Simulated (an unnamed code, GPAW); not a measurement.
# Ballistic transport through a Ga chain with a Si atom bridging one bond, from relaxation to T(E), part 3 of 4

Wanted: T(E) of a Ga chain with a Si atom bridging one bond at a relaxed geometry in two programs, beside the unrelaxed structure.

GPAW 26.7.0 and the unnamed code; unnamed-code plane waves; relaxation of the junction with the lead ends held (the session's first sound run).

So far, open channels of the lead at the Fermi level (one spin): step 3 (plane-wave reference (PBE)) 3.

**4. Double-zeta polarised basis**

The script solves lead and junction separately, takes H and S in the orbital basis, and joins semi-infinite leads through their self-energies; the dzp basis is the working standard.

This step: GPAW LCAO, PAW setups; Landauer transmission from Green's functions with principal layers (ASE), zero bias (GPAW 26.7.0).

File run.py:

```python
import json
import numpy as np
from ase import Atoms
from ase.transport.calculators import TransportCalculator
from gpaw import GPAW, FermiDirac
from gpaw.lcao.tools import get_lcao_hamiltonian
from scipy.linalg import eigh

# The junction with lead layers at both ends, along the third cell vector
device = Atoms(
    ['Ga', 'Ga', 'Ga', 'Ga', 'Ga', 'Ga', 'Si', 'Ga', 'Ga', 'Ga', 'Ga', 'Ga', 'Ga'],
    positions=[
        [4.50000, 4.50000, 1.27500],
        [4.50000, 4.50000, 3.82500],
        [4.50000, 4.50000, 6.37500],
        [4.50000, 4.50000, 8.92500],
        [6.11303, 4.36260, 10.92991],
        [5.90074, 4.38905, 13.50822],
        [7.24477, 4.29856, 15.40518],
        [5.90052, 4.39563, 17.29769],
        [6.11750, 4.38391, 19.87477],
        [4.50000, 4.50000, 21.87500],
        [4.50000, 4.50000, 24.42500],
        [4.50000, 4.50000, 26.97500],
        [4.50000, 4.50000, 29.52500]],
    cell=[[9.0, 0.0, 0.0], [0.0, 9.0, 0.0], [0.0, 0.0, 30.8]],
    pbc=True)

# One principal layer of the lead: the first 3 atoms of the device
lead = Atoms(
    ['Ga', 'Ga', 'Ga'],
    positions=[
        [4.50000, 4.50000, 1.27500],
        [4.50000, 4.50000, 3.82500],
        [4.50000, 4.50000, 6.37500]],
    cell=[[9.0, 0.0, 0.0], [0.0, 9.0, 0.0], [0.0, 0.0, 7.65]],
    pbc=True)

settings = dict(mode='lcao', basis='dzp', xc='PBE', h=0.2,
                occupations=FermiDirac(0.1), maxiter=250,
                mixer=dict(beta=0.1, nmaxold=8, weight=100.0),
                convergence=dict(density=0.0001))
energies = np.arange(-2, 2 + 1e-9, 0.025)
eta = 0.0001
n1, n2 = 1, 1
# k and -k transmit alike, so half of the mesh across the current serves
mesh = [(i, j) for i in range(n1) for j in range(n2) if (i, j) <= (-i % n1, -j % n2)]
weights = np.array([1 if (i, j) == (-i % n1, -j % n2) else 2 for i, j in mesh]) / (n1 * n2)


def ground_state(atoms, size, txt):
    atoms.calc = GPAW(kpts={'size': size, 'gamma': True}, symmetry={'tolerance': 1e-3}, txt=txt, **settings)
    atoms.get_potential_energy()
    return atoms.calc.get_fermi_level()


def blocks(atoms, fermi, points, nz, cells):
    """H - E_F S and S between cell 0 and the cells above it, at each point across the current."""
    kz = np.arange(nz) / nz
    calc = atoms.calc.fixed_density(kpts=[(*k, z) for k in points for z in kz], symmetry='off', txt=None)
    H, S = get_lcao_hamiltonian(calc)
    H = (H - fermi * S).reshape(len(H), len(points), nz, *S.shape[1:])
    S = S.reshape(H.shape[1:])
    phases = [np.exp(-2j * np.pi * kz * R) / nz for R in cells]
    return [(np.einsum('skzij,z->ksij', H, p), np.einsum('kzij,z->kij', S, p)) for p in phases]


def pair(a, b):
    return np.block([[a, b], [b.T.conj(), a]])


def count_channels(h, s, cells, nk=240):
    """Half the number of times that the lead's bands cross each energy, unfolded to its shortest repeat."""
    b = len(h) // cells
    bands = []
    for k in (np.arange(nk + 1) + 0.5) / nk:
        hk, sk = h[:b, :b].copy(), s[:b, :b].copy()
        for R in range(1, cells):
            phase, block = np.exp(2j * np.pi * k * R), slice(R * b, (R + 1) * b)
            hk += h[:b, block] * phase + (h[:b, block] * phase).T.conj()
            sk += s[:b, block] * phase + (s[:b, block] * phase).T.conj()
        w, u = eigh(sk)
        x = u[:, w > 1e-5] / w[w > 1e-5]**0.5  # drop near-dependent combinations
        bands.append(np.r_[eigh(x.T.conj() @ hk @ x, eigvals_only=True), [1e9] * (w <= 1e-5).sum()])
    below = np.array(bands)[:, :, None] < energies
    return (below[1:] != below[:-1]).sum((0, 1)) / 2


fermi_lead = ground_state(lead, (1, 1, 15), 'lead.txt')
fermi_device = ground_state(device, (1, 1, 3), 'device.txt')
T, channels, eigen, tail, misfit, shifts = [], [], [], 0.0, 0.0, []
for first in range(0, len(mesh), 657):
    points = [(i / n1, j / n2) for i, j in mesh[first:first + 657]]
    (H0k, S0k), (H1k, S1k), (H2k, _) = blocks(lead, fermi_lead, points, 5, range(3))
    [(Hk, Sk)] = blocks(device, fermi_device, points, 2, [0])
    tail = max(tail, abs(H2k).max())
    for H0, S0, H1, S1, H, S in zip(H0k, S0k, H1k, S1k, Hk, Sk):
        n = len(S0)
        # Shift the lead onto the potential of the device's first layer
        shift = ((H[:, 0, 0] - H0[:, 0, 0]) / S0[0, 0]).real.mean()
        shifts.append(shift)
        misfit = max(misfit, abs(H[:, :n, :n] - H0 - shift * S0).max())
        Tk, Ck, Ek = [], [], []
        for s in range(len(H)):
            t = s % len(H0)  # a lead without moments serves both spins
            h1, s1 = pair(H0[t] + shift * S0, H1[t] + shift * S1), pair(S0, S1)
            leads = dict(h1=h1, s1=s1, energies=energies, eta=eta, eta1=eta, eta2=eta)
            calc = TransportCalculator(h=H[s], s=S, eigenchannels=3, **leads)
            Tk.append(calc.get_transmission())
            Ek.append(np.sort(calc.eigenchannels_ne, axis=0)[::-1])
            Ck.append(count_channels(h1, s1, 6))
        T.append(Tk)
        channels.append(Ck)
        eigen.append(Ek)
T, channels = np.array(T), np.array(channels)
mean, open_channels = np.einsum('kse,k->se', T, weights), np.einsum('kse,k->se', channels, weights)

print(f'basis functions: device {len(S)}, principal layer {n}')
print(f'Fermi level: lead {fermi_lead:.4f} eV, device {fermi_device:.4f} eV; lead shifted by {np.mean(shifts):.4f} eV')
print(f'largest coupling past the next layer {tail:.2e} eV, largest misfit of the first layer {misfit:.3f} eV')
print('  E-E_F (eV)   ' + 'T (one spin)  channels')
for e, t, c in zip(energies, mean.T, open_channels.T):
    print(f'{e:10.3f}  ', *[f'{x:11.4e}' for x in t], *[f'{x:9.4f}' for x in c])

kT = 8.617333e-5 * 300
fine = np.linspace(energies[0], energies[-1], 4001)
both = np.exp(np.interp(fine, energies, np.log(np.maximum(mean.sum(0) * 2 / len(mean), 1e-30))))
fermi = lambda mu: 1 / (1 + np.exp(np.clip((fine - mu) / kT, -200, 200)))
slope = fermi(0) * (1 - fermi(0)) / kT
G = np.trapezoid(both * slope, fine) / 2
seebeck = -np.trapezoid(both * slope * fine, fine) / (2 * G * 300) * 1e6
print(f'conductance at 300 K: {G:.5g} G0 a cell; thermopower {seebeck:.4g} uV/K')
bias = [0.1, 0.2, 0.5, 1.0, 1.5, 2.0]
current = [38.74 * np.trapezoid(both * (fermi(V / 2) - fermi(-V / 2)), fine) for V in bias]
for V, I in zip(bias, current):
    print(f'current from the zero-bias T(E) at {V} V: {I:.5g} uA')
zero = abs(energies).argmin()
json.dump(dict(energies=energies.tolist(), T=mean.tolist(), channels=open_channels.tolist(), G=G, seebeck=seebeck,
               bias=bias, current=current, tail=tail, misfit=misfit, shift=np.mean(shifts), n_device=len(S), n_lead=n,
               fermi=[fermi_lead, fermi_device], energy=device.get_potential_energy(),
               moments=device.get_magnetic_moments().tolist(), mesh=mesh, weights=weights.tolist(),
               T_k=T[:, :, zero].tolist(), eigen=np.array(eigen[0]).tolist()), open('result.json', 'w'))
```

Launch:

```console
$ OMP_NUM_THREADS=1 OPENBLAS_NUM_THREADS=1 python run.py
```

What it wrote:

```text
basis functions: device 169, principal layer 39
Fermi level: lead -2.8498 eV, device -2.8760 eV; lead shifted by -0.0124 eV
largest coupling past the next layer 6.03e-05 eV, largest misfit of the first layer 0.092 eV
  E-E_F (eV)   T (one spin)  channels
    -2.000    7.6866e-02    1.0000
    -1.975    6.6317e-02    1.0000
    -1.950    5.6927e-02    1.0000
    -1.925    4.8589e-02    1.0000
    -1.900    4.1204e-02    1.0000
    -1.875    3.4681e-02    1.0000
    -1.850    2.8938e-02    1.0000
    -1.825    2.3902e-02    1.0000
    -1.800    1.9504e-02    1.0000
    -1.775    1.5686e-02    1.0000
    -1.750    1.2393e-02    1.0000
    -1.725    9.5771e-03    1.0000
    -1.700    7.1962e-03    1.0000
    -1.675    5.2125e-03    1.0000
    -1.650    3.5927e-03    1.0000
    -1.625    2.3073e-03    1.0000
[...]
1.825    1.6351e+00    3.0000
     1.850    1.6642e+00    3.0000
     1.875    1.6949e+00    3.0000
     1.900    1.7273e+00    3.0000
     1.925    1.7614e+00    3.0000
     1.950    1.7972e+00    3.0000
     1.975    1.8347e+00    3.0000
     2.000    1.8738e+00    3.0000
conductance at 300 K: 0.73537 G0 a cell; thermopower -9.775 uV/K
current from the zero-bias T(E) at 0.1 V: 5.695 uA
current from the zero-bias T(E) at 0.2 V: 11.368 uA
current from the zero-bias T(E) at 0.5 V: 27.347 uA
current from the zero-bias T(E) at 1.0 V: 56.102 uA
current from the zero-bias T(E) at 1.5 V: 90.619 uA
current from the zero-bias T(E) at 2.0 V: 119.14 uA
```

Numbers from this step:

* conductance: 0.7354 G₀
* thermopower: -9.775 μV/K
* largest coupling past the next principal layer: 6.03e-5 eV
* largest misfit of the first principal layer: 0.09201 eV
* shift that aligns the lead: -0.01242 eV
* basis functions of the junction: 169
* basis functions of a principal layer: 39
* transmission at the Fermi level (one spin): 0.7360

One spin. The transmission, zone mean by energy, zero at the Fermi level:

| energy (eV) | transmission, zone mean |
| --- | --- |
| -2.000 | 0.0769 |
| -1.900 | 0.0412 |
| -1.800 | 0.0195 |
| -1.700 | 0.00720 |
| -1.600 | 0.00133 |
| -1.500 | 0 |
| -1.400 | 0.00261 |
| -1.300 | 0.00855 |
| -1.200 | 0.0181 |
| -1.100 | 0.0320 |
| -1.000 | 0.0517 |
| -0.900 | 0.0782 |
| -0.800 | 0.102 |
| -0.700 | 0.0278 |
| -0.600 | 0.820 |
| -0.575 | 0.877 |
| -0.500 | 0.740 |
| -0.400 | 0.357 |
| -0.300 | 0.118 |
| -0.200 | 0.442 |
| -0.100 | 0.636 |
| 0.000 | 0.736 |
| 0.100 | 0.831 |
| 0.200 | 0.935 |
| 0.300 | 1.05 |
| 0.400 | 1.16 |
| 0.500 | 1.26 |
| 0.600 | 1.33 |
| 0.700 | 1.38 |
| 0.800 | 1.40 |
| 0.900 | 1.40 |
| 1.000 | 1.38 |
| 1.100 | 1.35 |
| 1.200 | 1.34 |
| 1.300 | 1.34 |
| 1.400 | 1.35 |
| 1.500 | 1.39 |
| 1.600 | 1.44 |
| 1.700 | 1.51 |
| 1.800 | 1.61 |
| 1.900 | 1.73 |
| 2.000 | 1.87 |

Crossings of the lead's bands, unfolded to its shortest repeat. The open channels, zone mean by energy, zero at the Fermi level:

energy (eV), open channels, zone mean and a bar from the least value:
```
   -2.000       1.00 
   -1.800       1.00 
   -1.600       1.00 
   -1.400       1.00 
   -1.200       1.00 
   -1.000       1.00 
   -0.800       1.00 
   -0.600       1.00 
   -0.400       1.00 
   -0.200       3.00 ##############################
    0.000       3.00 ##############################
    0.200       3.00 ##############################
    0.400       3.00 ##############################
    0.600       3.00 ##############################
    0.800       3.00 ##############################
    1.000       3.00 ##############################
    1.200       3.00 ##############################
    1.400       3.00 ##############################
    1.600       3.00 ##############################
    1.800       3.00 ##############################
    2.000       3.00 ##############################
```

Not self-consistent under bias; the bias window is split evenly. Table of current through one cell, from the zero-bias transmission by bias:

| bias (V) | current through one cell, from the zero-bias transmission (μA) |
| --- | --- |
| 0.100 | 5.70 |
| 0.200 | 11.4 |
| 0.500 | 27.3 |
| 1.000 | 56.1 |
| 1.500 | 90.6 |
| 2.000 | 119 |

Table of transmission of the three most open eigenchannels by energy, zero at the Fermi level:

| energy (eV) | channel 1 | channel 2 | channel 3 |
| --- | --- | --- | --- |
| -2.000 | 0.0769 | 6.6e-12 | 0 |
| -1.800 | 0.0195 | 6.3e-12 | 0 |
| -1.600 | 0.00133 | 5.8e-12 | 0 |
| -1.400 | 0.00261 | 6.4e-12 | 0 |
| -1.200 | 0.0181 | 5.9e-12 | 0 |
| -1.000 | 0.0517 | 5.6e-12 | 0 |
| -0.800 | 0.102 | 5.4e-12 | 0 |
| -0.600 | 0.820 | 4.9e-12 | 0 |
| -0.400 | 0.357 | 3.2e-10 | 9.1e-12 |
| -0.200 | 0.250 | 0.180 | 0.0118 |
| 0.000 | 0.361 | 0.353 | 0.0225 |
| 0.200 | 0.517 | 0.389 | 0.0292 |
| 0.400 | 0.633 | 0.486 | 0.0391 |
| 0.600 | 0.695 | 0.581 | 0.0558 |
| 0.800 | 0.685 | 0.633 | 0.0828 |
| 1.000 | 0.658 | 0.597 | 0.123 |
| 1.200 | 0.680 | 0.481 | 0.177 |
| 1.400 | 0.707 | 0.400 | 0.244 |
| 1.600 | 0.736 | 0.377 | 0.326 |
| 1.800 | 0.762 | 0.428 | 0.417 |
| 2.000 | 0.785 | 0.552 | 0.538 |

At the Fermi level T is 0.736 against 0.726 in plane waves. Couplings past the next layer reach 6.0e-5 eV, small enough to drop; the matrix elements of the cell's first layer differ from the bulk lead's by up to 0.092 eV. That layer keeps its own values in the calculation, and only beyond it is the lead taken as perfect. The Fermi levels of lead and junction count from different zeros of potential, one for each periodic cell; with both set to zero, the small remaining shift is what aligns them. By hand: G = 0.7354 × 77.48 μS = 57.0 μS, a resistance of 17.6 kΩ; at 0.1 V a linear junction would pass 5.70 μA, and the integral over the bias window gives 5.70 μA. Mott's formula, S = -(π²/3)(k_B²T/e) d ln T/dE, has the prefactor 7.33 μV/K·eV at 300 K; T = 0.7128 at -0.025 eV and 0.7591 at 0.025 eV give a slope of 1.26 per eV and S = -9.22 μV/K, beside -9.78 μV/K from the thermal integral, which interpolates the same grid.

**5. Single-zeta polarised basis**

The second zeta is dropped, the polarisation orbitals stay.

Edit run.py of step 4 so:

```diff
@@ -38,3 +38,3 @@
 
-settings = dict(mode='lcao', basis='dzp', xc='PBE', h=0.2,
+settings = dict(mode='lcao', basis='szp(dzp)', xc='PBE', h=0.2,
                 occupations=FermiDirac(0.1), maxiter=250,
```

What it wrote:

```text
basis functions: device 117, principal layer 27
Fermi level: lead -3.1746 eV, device -3.2074 eV; lead shifted by -0.0137 eV
largest coupling past the next layer 5.81e-05 eV, largest misfit of the first layer 0.092 eV
  E-E_F (eV)   T (one spin)  channels
    -2.000    7.4048e-02    1.0000
    -1.975    6.3767e-02    1.0000
    -1.950    5.4492e-02    1.0000
[...]
1.975    2.0411e+00    3.0000
     2.000    2.0793e+00    3.0000
conductance at 300 K: 0.73234 G0 a cell; thermopower -10.06 uV/K
current from the zero-bias T(E) at 0.1 V: 5.6691 uA
current from the zero-bias T(E) at 0.2 V: 11.297 uA
current from the zero-bias T(E) at 0.5 V: 26.794 uA
current from the zero-bias T(E) at 1.0 V: 56.349 uA
current from the zero-bias T(E) at 1.5 V: 93.016 uA
current from the zero-bias T(E) at 2.0 V: 121.64 uA
```

This step gave:

```
conductance                                    : 0.7323 G₀
thermopower                                    : -10.06 μV/K
largest coupling past the next principal layer : 5.81e-5 eV
largest misfit of the first principal layer    : 0.09169 eV
shift that aligns the lead                     : -0.01374 eV
basis functions of the junction                : 117
basis functions of a principal layer           : 27
transmission at the Fermi level (one spin)     : 0.7336
```

The conductance, 0.732 G₀, lies 0.4 % below that of the dzp run.

**6. GPAW, sz: basis = "sz(dzp)"**

One function for each valence shell of the setup, as for a first survey of a large system.

Edit run.py of step 5 so:

```diff
@@ -38,3 +38,3 @@
 
-settings = dict(mode='lcao', basis='szp(dzp)', xc='PBE', h=0.2,
+settings = dict(mode='lcao', basis='sz(dzp)', xc='PBE', h=0.2,
                 occupations=FermiDirac(0.1), maxiter=250,
```

What it wrote:

```text
basis functions: device 52, principal layer 12
Fermi level: lead -3.2329 eV, device -3.2804 eV; lead shifted by -0.0151 eV
largest coupling past the next layer 5.75e-05 eV, largest misfit of the first layer 0.058 eV
  E-E_F (eV)   T (one spin)  channels
    -2.000    1.1277e-01    1.0000
    -1.975    9.8138e-02    1.0000
    -1.950    8.4607e-02    1.0000
[...]
1.975    1.9080e+00    3.0000
     2.000    1.9414e+00    3.0000
conductance at 300 K: 0.72645 G0 a cell; thermopower -9.803 uV/K
current from the zero-bias T(E) at 0.1 V: 5.6215 uA
current from the zero-bias T(E) at 0.2 V: 11.191 uA
current from the zero-bias T(E) at 0.5 V: 26.47 uA
current from the zero-bias T(E) at 1.0 V: 55.638 uA
current from the zero-bias T(E) at 1.5 V: 93.842 uA
current from the zero-bias T(E) at 2.0 V: 121.77 uA
```

Numbers from this step:

```
conductance                                    : 0.7265 G₀
thermopower                                    : -9.803 μV/K
largest coupling past the next principal layer : 5.75e-5 eV
largest misfit of the first principal layer    : 0.05802 eV
shift that aligns the lead                     : -0.01512 eV
basis functions of the junction                : 52
basis functions of a principal layer           : 12
transmission at the Fermi level (one spin)     : 0.7284
```

One spin. Transmission, zone mean against energy, zero at the Fermi level:

| energy (eV) | transmission, zone mean |
| --- | --- |
| -2.000 | 0.113 |
| -1.900 | 0.0604 |
| -1.800 | 0.0198 |
| -1.700 | 5.5e-9 |
| -1.600 | 2.3e-9 |
| -1.500 | 0.00335 |
| -1.400 | 0.00479 |
| -1.300 | 4.9e-4 |
| -1.200 | 4.5e-4 |
| -1.100 | 0.00354 |
| -1.000 | 0.00785 |
| -0.900 | 0.00783 |
| -0.800 | 0.00124 |
| -0.700 | 0.405 |
| -0.600 | 0.901 |
| -0.500 | 0.762 |
| -0.400 | 0.433 |
| -0.300 | 0.178 |
| -0.200 | 0.365 |
| -0.100 | 0.623 |
| 0.000 | 0.728 |
| 0.100 | 0.817 |
| 0.200 | 0.915 |
| 0.300 | 1.02 |
| 0.400 | 1.13 |
| 0.500 | 1.23 |
| 0.600 | 1.31 |
| 0.700 | 1.37 |
| 0.800 | 1.41 |
| 0.900 | 1.43 |
| 1.000 | 1.43 |
| 1.100 | 1.42 |
| 1.200 | 1.42 |
| 1.300 | 1.43 |
| 1.400 | 1.45 |
| 1.500 | 1.49 |
| 1.600 | 1.54 |
| 1.700 | 1.61 |
| 1.800 | 1.70 |
| 1.900 | 1.81 |
| 2.000 | 1.94 |

The conductance, 0.726 G₀, lies 1.2 % below that of the dzp run.

**7. revPBE in the dzp basis: xc = "revPBE"**

Back in the dzp basis, the functional changes from PBE to revPBE, to set the spread between functionals beside that between bases.

Edit run.py of step 6 so:

```diff
@@ -38,3 +38,3 @@
 
-settings = dict(mode='lcao', basis='sz(dzp)', xc='PBE', h=0.2,
+settings = dict(mode='lcao', basis='dzp', xc='revPBE', h=0.2,
                 occupations=FermiDirac(0.1), maxiter=250,
```

What it wrote:

```text
basis functions: device 169, principal layer 39
Fermi level: lead -2.7655 eV, device -2.7922 eV; lead shifted by -0.0132 eV
largest coupling past the next layer 6.04e-05 eV, largest misfit of the first layer 0.093 eV
  E-E_F (eV)   T (one spin)  channels
    -2.000    8.3285e-02    1.0000
    -1.975    7.2167e-02    1.0000
    -1.950    6.2247e-02    1.0000
[...]
1.975    1.8127e+00    3.0000
     2.000    1.8524e+00    3.0000
conductance at 300 K: 0.70063 G0 a cell; thermopower -9.99 uV/K
current from the zero-bias T(E) at 0.1 V: 5.4282 uA
current from the zero-bias T(E) at 0.2 V: 10.848 uA
current from the zero-bias T(E) at 0.5 V: 26.286 uA
current from the zero-bias T(E) at 1.0 V: 54.34 uA
current from the zero-bias T(E) at 1.5 V: 89.069 uA
current from the zero-bias T(E) at 2.0 V: 117.11 uA
```

Numbers from this step:

- conductance: 0.7006 G₀
- thermopower: -9.990 μV/K
- largest coupling past the next principal layer: 6.04e-5 eV
- largest misfit of the first principal layer: 0.09306 eV
- shift that aligns the lead: -0.01317 eV
- basis functions of the junction: 169
- basis functions of a principal layer: 39
- transmission at the Fermi level (one spin): 0.7004

One spin. Transmission, zone mean against energy, zero at the Fermi level:

| energy (eV) | transmission, zone mean |
| --- | --- |
| -2.000 | 0.0833 |
| -1.900 | 0.0456 |
| -1.800 | 0.0223 |
| -1.700 | 0.00885 |
| -1.600 | 0.00204 |
| -1.500 | 2.8e-6 |
| -1.400 | 0.00175 |
| -1.300 | 0.00679 |
| -1.200 | 0.0153 |
| -1.100 | 0.0280 |
| -1.000 | 0.0460 |
| -0.900 | 0.0698 |
| -0.800 | 0.0886 |
| -0.700 | 0.00856 |
| -0.600 | 0.855 |
| -0.575 | 0.886 |
| -0.500 | 0.719 |
| -0.400 | 0.332 |
| -0.300 | 0.107 |
| -0.200 | 0.432 |
| -0.100 | 0.607 |
| 0.000 | 0.700 |
| 0.100 | 0.796 |
| 0.200 | 0.906 |
| 0.300 | 1.02 |
| 0.400 | 1.14 |
| 0.500 | 1.24 |
| 0.600 | 1.32 |
| 0.700 | 1.37 |
| 0.800 | 1.39 |
| 0.900 | 1.38 |
| 1.000 | 1.36 |
| 1.100 | 1.33 |
| 1.200 | 1.32 |
| 1.300 | 1.31 |
| 1.400 | 1.33 |
| 1.500 | 1.36 |
| 1.600 | 1.42 |
| 1.700 | 1.49 |
| 1.800 | 1.58 |
| 1.900 | 1.70 |
| 2.000 | 1.85 |

The conductance, 0.701 G₀, lies 4.7 % below that of the dzp run.

(Continued in part 4 of 4.)

[Logs are printed without paths, hosts, clocks, repeated set-up lines and the standing remarks that a program may print on its own settings, such as how far it seeks lower states.]

[Hosts, paths, dates, database ids (printed as entryN), source tags and the programs' standing remarks are cut or masked in the printed files.]
